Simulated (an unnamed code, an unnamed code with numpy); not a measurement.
# PbS: band edges, effective masses and transport, part 2 of 2

Aim: where do the bands of PbS have their extrema, how heavy are electrons and holes, and what Seebeck coefficient follows?

unnamed code; DFT r2SCAN, scalar-relativistic, plane waves, PAW; PAW set soft_1.

So far, gap on the ground-state mesh (eV): step 2 (a first look on a coarse mesh) 0.630; step 3 (relaxation) 0.704; step 4 (tighter thresholds) 0.702. The relaxed cell has a = 5.975 Å (conventional setting).

## 6. Effective masses

The curvature is taken from levels at small steps around each extremum, in 13 directions and at two step lengths.

File input.yaml:

```yaml
crystal:
  lattice:
    - [0.0, 2.9874228451, 2.9874228451]
    - [2.9874228451, 0.0, 2.9874228451]
    - [2.9874228451, 2.9874228451, 0.0]
  atoms:
    - { symbol: S, position: [0.0, 0.0, 0.0] }
    - { symbol: Pb, position: [0.5, 0.5, 0.5] }
kpoints:
  mp_grid: { grid: [8, 8, 8] }
hamiltonian:
  xc: r2scan
  pseudopotentials: { kind: paw, paw: { folder: soft_1 } }
scf:
  occupations: { method: gaussian, width: 0.01 }
  n_extra_bands: 8
output:
  eigenvalues: true
  eigenstates:
    kpoints:
      - [0.0, 0.0, -0.5]
      - [0.0, 0.003803705, -0.496196295]
      - [0.003803705, 0.0, -0.496196295]
      - [0.003803705, 0.003803705, -0.5]
      - [0.002689626, 0.002689626, -0.494620749]
      - [-0.002689626, 0.002689626, -0.5]
      - [0.002689626, 0.005379251, -0.497310374]
      - [-0.002689626, 0.0, -0.497310374]
      [... 98 more points cut here ...]
checkpoint:
  read: start.run
  write: ck
  compress: false
  write_wavefunctions: false
  write_every: 100000
```

Run with:

```
> dft run input.yaml --threads 4 --pin off --max-ram 9216MiB --backend cpu --events-out ev --progress --plain --runs-dir out
```

Numbers of over 12 decimals in the logs are rounded to 6 here.

The program printed:

```text
[...]
Crystal: 2 atoms, lattice volume = 53.324 Å³
Basis set: ecut = 500 eV, 1363 PW (Γ), exchange–correlation on 128×128×128 points (64 copies of the dense FFT grid, shifted against one another)
Bands: 18, of which v1, the nominal top of the filled ones, is band 10 counted from 1 (9 counted from 0)
Symmetry: 48 space group operations
[...]
k-points: 29 of 512
[...]
SCF iter   2: F=-12830.060202 eV  HF=-12830.060202 eV  |F-HF|=7.28e-12  |Δ(HF+E_count)|=   2.55e-8  Δρ=1.12e-7  dr2=3.27e-12  dr2_τ=6.44e-12  ethr=1.00e-12  ⟨swp⟩=6.8  Hψ=2149  notcnv=0
SCF 1 converged in 2 iterations: F = -12830.060202 eV  dr2 = 3.27e-12
[...]
SCF converged after 2 iterations
Free energy (F): -12830.060202 eV
[...]
Internal energy: -12830.060202 eV  (E = F + TS)
E sigma→0 (E₀):  -12830.060202 eV
Fermi energy:    8.433322 eV
[...]
--- Band table (eV; the first three rows and the last of 29) ---
  k-point 0: bands = [... 6 lower, 1.9615, 5.8799, 5.8799, 5.8799, 13.5966, 13.5966, 13.5966, 15.2552, ... 4 higher]
  k-point 1: bands = [... 6 lower, 1.4935, 5.9221, 5.9221, 6.2398, 12.3804, 12.8146, 12.8146, 15.1850, ... 4 higher]
  k-point 2: bands = [... 6 lower, 0.5026, 6.0404, 6.0404, 6.9408, 10.7307, 11.5935, 11.5935, 15.3673, ... 4 higher]
  k-point 28: bands = [... 6 lower, 0.0302, 3.6686, 3.6686, 7.0330, 10.5823, 13.1008, 13.1008, 16.6652, ... 4 higher]
```

Run time: 4.3 s. Hardware: 4 threads of AMD EPYC (Zen 3), shared host; peak memory 0.45 GiB.

Numbers from this step:

```
gap                             : 0.7022 eV
least direct gap at the extrema : 0.7022 eV
```

Principal masses from central differences at 0.008 and 0.03 1/Å; none where several bands meet, where no mass tensor could be fitted or where the gap at the point is too small for a parabola. Band extrema:

| band | point | k1 | k2 | k3 | valleys in the zone | degeneracy | E - E_VBM (eV) | direct gap there (eV) | m1 (m_e) | m2 (m_e) | m3 (m_e) | DOS mass of one valley (m_e) | conductivity mass (m_e) | non-parabolicity (1/eV) |
| --- | --- | --- | --- | --- | --- | --- | --- | --- | --- | --- | --- | --- | --- | --- |
| conduction | L | 0 | 0 | -0.5 | 4 | 1 | 0.7022 | 0.7022 | 0.168 | 0.168 | 0.187 | 0.174 | 0.174 | - |
| valence | L | 0 | 0 | -0.5 | 4 | 1 | 0 | 0.7022 | 0.127 | 0.127 | 0.232 | 0.155 | 0.149 | - |

Cartesian directions of the cell. Directional masses, by row:

| band | point | branch from the edge | offset from the edge (eV) | m along 100 (m_e) | m along 010 (m_e) | m along 001 (m_e) | m along 110 (m_e) | m along 101 (m_e) | m along 011 (m_e) | m along 111 (m_e) |
| --- | --- | --- | --- | --- | --- | --- | --- | --- | --- | --- |
| conduction | L | 1 | 0 | 0.174 | 0.174 | 0.174 | 0.18 | 0.168 | 0.168 | 0.17 |
| valence | L | 1 | 0 | 0.149 | 0.149 | 0.149 | 0.182 | 0.126 | 0.126 | 0.133 |

The band alignment (eV, zero at the valence-band maximum):

|  | energy (eV) |
| --- | --- |
| conduction L | 0.70 |
| valence L | 0.00 |

The refined gap is 0.702 eV, within a few meV of the value on the ground-state mesh. Spin–orbit coupling is left out, and with these heavy atoms it can move the edges and change the masses.

## 7. Transport from the interpolated bands

The bands are interpolated by star functions and summed on a fine mesh. With rigid bands and one relaxation time τ, the Seebeck coefficient is free of τ and the conductivities scale with it.

This step: DFT r2SCAN, scalar-relativistic, plane waves, PAW; PAW set soft_1 (unnamed code with numpy post-processing).

Numbers from this step:

- hole density-of-states mass at 300 K: 0.418 m_e, all valleys
- electron density-of-states mass at 300 K: 0.46 m_e, all valleys; rough where light
- gap used: 0.7022 eV

Rigid bands, constant relaxation time; rows that the mesh does not resolve are left out; x, y and z agree. Transport, by row, the first 40 of 46 rows:

| T (K) | doping (cm^-3, + holes) | mu - E_VBM (eV) | S x (uV/K) | sigma/tau x (1/(Ω m s)) | kappa_e/tau x (W/(m K s)) | S² sigma/tau x (W/(m K² s)) | R_H, B along z (cm³/C) | Lorenz number (1e-8 V²/K²) | conductivity mass (m_e) | minority/majority carriers | mean S with tau ~ 1/DOS (uV/K) |
| --- | --- | --- | --- | --- | --- | --- | --- | --- | --- | --- | --- |
| 300 | -1.00e21 | 1.202 | -25.7 | 8.29e19 | 6.05e14 | 5.45e10 | -0.00471 | 2.43 | 0.34 | 4.30e-23 | -6.1 |
| 300 | -3.00e20 | 0.976 | -42.5 | 3.02e19 | 2.18e14 | 5.46e10 | -0.0185 | 2.4 | 0.28 | 9.10e-19 | -13.5 |
| 300 | -1.00e20 | 0.8491 | -71.4 | 1.18e19 | 8.12e13 | 6.04e10 | -0.0595 | 2.29 | 0.238 | 3.70e-16 | -32.4 |
| 300 | -1.00e19 | 0.719 | -204.3 | 1.40e18 | 8.21e12 | 5.84e10 | -0.62 | 1.96 | 0.201 | 5.60e-13 | -154.2 |
| 300 | -3.00e18 | 0.6806 | -300.1 | 4.29e17 | 2.43e12 | 3.86e10 | -2.07 | 1.89 | 0.197 | 8.30e-12 | -246.5 |
| 300 | -1.00e18 | 0.6501 | -392.5 | 1.44e17 | 8.04e11 | 2.21e10 | -6.22 | 1.86 | 0.196 | 8.10e-11 | -337.5 |
| 300 | -1.00e17 | 0.5896 | -589.8 | 1.44e16 | 8.02e10 | 5.02e9 | -62.2 | 1.85 | 0.195 | 8.50e-9 | -534.2 |
| 300 | 1.00e17 | 0.1089 | 578.4 | 1.64e16 | 9.12e10 | 5.49e9 | 60.1 | 1.85 | 0.172 | 8.40e-9 | 519 |
| 300 | 1.00e18 | 0.0482 | 381.2 | 1.64e17 | 9.14e11 | 2.38e10 | 6 | 1.86 | 0.172 | 8.10e-11 | 322.2 |
| 300 | 3.00e18 | 0.0174 | 289.3 | 4.88e17 | 2.76e12 | 4.08e10 | 2 | 1.88 | 0.173 | 8.20e-12 | 230.9 |
| 300 | 1.00e19 | -0.0219 | 194.5 | 1.58e18 | 9.31e12 | 5.99e10 | 0.597 | 1.96 | 0.178 | 5.40e-13 | 138.6 |
| 300 | 1.00e20 | -0.1565 | 67.6 | 1.28e19 | 8.87e13 | 5.88e10 | 0.057 | 2.3 | 0.219 | 2.90e-16 | 24.8 |
| 300 | 3.00e20 | -0.2803 | 42.6 | 3.12e19 | 2.27e14 | 5.65e10 | 0.0172 | 2.43 | 0.271 | 8.20e-19 | 5.9 |
| 300 | 1.00e21 | -0.4639 | 40.6 | 8.10e19 | 6.32e14 | 1.34e11 | 0.00388 | 2.6 | 0.348 | 2.00e-22 | -11.6 |
| 600 | -1.00e21 | 1.193 | -51.6 | 8.20e19 | 1.19e15 | 2.19e11 | -0.00466 | 2.42 | 0.343 | 2.10e-12 | -12.5 |
| 600 | -3.00e20 | 0.9628 | -84 | 2.96e19 | 4.11e14 | 2.09e11 | -0.0184 | 2.32 | 0.286 | 6.10e-10 | -31.8 |
| 600 | -1.00e20 | 0.8284 | -134.4 | 1.12e19 | 1.45e14 | 2.03e11 | -0.059 | 2.16 | 0.251 | 2.50e-8 | -74.7 |
| 600 | -3.00e19 | 0.7299 | -214 | 3.64e18 | 4.42e13 | 1.67e11 | -0.202 | 2.02 | 0.232 | 5.50e-7 | -151.8 |
| 600 | -1.00e19 | 0.6611 | -300.1 | 1.25e18 | 1.47e13 | 1.13e11 | -0.612 | 1.96 | 0.225 | 6.30e-6 | -236.5 |
| 600 | -3.00e18 | 0.5945 | -400.5 | 3.80e17 | 4.46e12 | 6.09e10 | -2.05 | 1.96 | 0.223 | 7.60e-5 | -336.3 |
| 600 | -1.00e18 | 0.5364 | -493.1 | 1.27e17 | 1.62e12 | 3.09e10 | -6.13 | 2.13 | 0.222 | 7.00e-4 | -428.6 |
| 600 | -1.00e17 | 0.4201 | -583.4 | 1.45e16 | 1.52e12 | 4.93e9 | -46.7 | 17.5 | - | 0.062 | -518.5 |
| 600 | 1.00e17 | 0.2763 | 593.1 | 1.59e16 | 1.42e12 | 5.59e9 | 47.5 | 14.9 | - | 0.062 | 535 |
| 600 | 1.00e18 | 0.1599 | 484.7 | 1.41e17 | 1.81e12 | 3.31e10 | 5.94 | 2.14 | 0.2 | 7.00e-4 | 412.6 |
| 600 | 3.00e18 | 0.1017 | 392.1 | 4.20e17 | 5.07e12 | 6.46e10 | 1.98 | 2.01 | 0.201 | 7.50e-5 | 320 |
| 600 | 1.00e19 | 0.0347 | 292.3 | 1.38e18 | 1.68e13 | 1.18e11 | 0.593 | 2.02 | 0.204 | 6.20e-6 | 220.5 |
| 600 | 3.00e19 | -0.0347 | 207.7 | 3.98e18 | 5.02e13 | 1.72e11 | 0.196 | 2.1 | 0.212 | 5.40e-7 | 136.7 |
| 600 | 1.00e20 | -0.1337 | 132.5 | 1.20e19 | 1.64e14 | 2.10e11 | 0.0566 | 2.29 | 0.236 | 2.40e-8 | 62.4 |
| 600 | 3.00e20 | -0.2616 | 91 | 3.01e19 | 4.62e14 | 2.49e11 | 0.017 | 2.56 | 0.281 | 6.70e-10 | 18.8 |
| 600 | 1.00e21 | -0.4431 | 78.9 | 8.04e19 | 1.26e15 | 5.00e11 | 0.00391 | 2.62 | 0.351 | 6.00e-12 | -5.9 |
| 900 | -1.00e21 | 1.177 | -77.9 | 8.07e19 | 1.75e15 | 4.90e11 | -0.00458 | 2.41 | 0.349 | 1.20e-8 | -20.6 |
| 900 | -3.00e20 | 0.9402 | -122.9 | 2.86e19 | 5.84e14 | 4.32e11 | -0.0181 | 2.27 | 0.296 | 8.90e-7 | -54.9 |
| 900 | -1.00e20 | 0.7932 | -186.2 | 1.06e19 | 2.04e14 | 3.66e11 | -0.058 | 2.14 | 0.267 | 1.80e-5 | -113.7 |
| 900 | -3.00e19 | 0.6729 | -274.4 | 3.34e18 | 6.33e13 | 2.52e11 | -0.198 | 2.1 | 0.253 | 2.80e-4 | -200.8 |
| 900 | -1.00e19 | 0.5795 | -360.6 | 1.14e18 | 2.55e13 | 1.48e11 | -0.593 | 2.48 | 0.248 | 0.0028 | -286.7 |
| 900 | -3.00e18 | 0.4852 | -425.3 | 3.65e17 | 2.17e13 | 6.60e10 | -1.76 | 6.61 | 0.239 | 0.03 | -354.2 |
| 900 | -1.00e18 | 0.4133 | -334.4 | 1.70e17 | 3.57e13 | 1.91e10 | -2.65 | 23.3 | - | 0.19 | -280.2 |
| 900 | -1.00e17 | 0.3562 | -29.1 | 1.28e17 | 4.58e13 | 1.09e8 | -0.255 | 39.7 | - | 0.83 | -19.6 |
| 900 | 1.00e17 | 0.3418 | 67.7 | 1.29e17 | 4.56e13 | 5.91e8 | 0.743 | 39.4 | - | 0.83 | 61.7 |
| 900 | 1.00e18 | 0.2847 | 356.5 | 1.77e17 | 3.49e13 | 2.25e10 | 2.8 | 21.8 | - | 0.19 | 297 |

Mean of the diagonal. Seebeck coefficient against p-type doping:

| p-type doping (cm^-3) | 300 K (μV/K) | 600 K (μV/K) | 900 K (μV/K) |
| --- | --- | --- | --- |
| 1.0e17 | 578 | 593 | 67.7 |
| 1.0e18 | 381 | 485 | 356 |
| 3.0e18 | 289 | 392 | 432 |
| 1.0e19 | 194 | 292 | 364 |
| 3.0e19 | - | 208 | 279 |
| 1.0e20 | 67.6 | 132 | 196 |
| 3.0e20 | 42.6 | 91 | 143 |
| 1.0e21 | 40.6 | 78.9 | 111 |

The density of states has structure finer than the step of the table below, so its rows give means over 0.1 eV, whole bins alone (the curve runs from -1.5 to 2.2 eV). Peaks (eV: height): -1.06: 3.03.

Table of density of states by energy, zero at the valence-band maximum; means over each step:

| energy (eV) | density of states (states/eV/cell) |
| --- | --- |
| -1.4 | 0.962 |
| -1.3 | 1.12 |
| -1.2 | 1.37 |
| -1.1 | 2.10 |
| -1.0 | 1.76 |
| -0.9 | 1.15 |
| -0.8 | 0.961 |
| -0.7 | 0.817 |
| -0.6 | 0.729 |
| -0.5 | 0.444 |
| -0.4 | 0.214 |
| -0.3 | 0.131 |
| -0.2 | 0.0768 |
| -0.1 | 0.0381 |
| 0.0 | 0.00715 |
| 0.1 | 0 |
| 0.2 | 0 |
| 0.3 | 0 |
| 0.4 | 0 |
| 0.5 | 0 |
| 0.6 | 0 |
| 0.7 | 0.00745 |
| 0.8 | 0.0423 |
| 0.9 | 0.0792 |
| 1.0 | 0.12 |
| 1.1 | 0.168 |
| 1.2 | 0.226 |
| 1.3 | 0.292 |
| 1.4 | 0.380 |
| 1.5 | 0.492 |
| 1.6 | 0.667 |
| 1.7 | 0.771 |
| 1.8 | 0.844 |
| 1.9 | 0.924 |
| 2.0 | 0.975 |
| 2.1 | 1.04 |

The hot, lightly doped rows show conduction by both carriers. Its onset is set by the gap, which a semilocal level does not get right.

Settings: bands on 16×16×16 points, 940 star functions (5 a point), sums on 99×99×99; no shift of the gap.

The thermal density-of-states mass of electrons, 0.46 mₑ, agrees with 0.44 mₑ from the curvature and the valley count.

## 8. What came out

```json
{
  "gap": "0.702 eV, direct",
  "valence-band maximum": "L",
  "conduction-band minimum": "L",
  "electron masses (mₑ)": "0.168, 0.168, 0.187",
  "electron valleys": "4",
  "hole masses (mₑ)": "0.127, 0.127, 0.232",
  "hole valleys": "4",
  "Seebeck coefficient at 300 K, n-type 1e19 cm⁻³ (x, y, z)": "-204, -204, -204 µV/K",
  "Seebeck coefficient at 300 K, p-type 1e19 cm⁻³ (x, y, z)": "194, 194, 194 µV/K"
}
```

PbS has a direct gap of 0.70 eV at this level, from L to L, with conductivity masses of 0.17 mₑ (from the curvature) for electrons and 0.15 mₑ for holes. The conduction valley is nearly isotropic. At 1e20 cm⁻³ and 300 K the power factor over τ is about equal for electrons and holes. At low doping and high temperature, carriers excited across this gap cut the Seebeck coefficient and raise the Lorenz number. Between 1e17 and 1e18 cm⁻³ the Seebeck coefficient of holes falls by 197 µV/K, the (k/e) ln 10 = 198 µV/K a decade of a non-degenerate gas. Semilocal functionals usually give gaps that are too small, and light masses that are too light along with them. Spin–orbit coupling is left out, which can shift and split bands of the heavier elements. The PAW files were made for PBE, whichever functional acts on the valence electrons.

[Launcher and loader lines and one remark on files are left out of these logs.]

[Logs are printed without paths, hosts, clocks, repeated set-up lines and the standing remarks that a program may print on its own settings, such as how far it seeks lower states.]

[Hosts, paths, dates, database ids (printed as entryN), source tags and the programs' standing remarks are cut or masked in the printed files.]
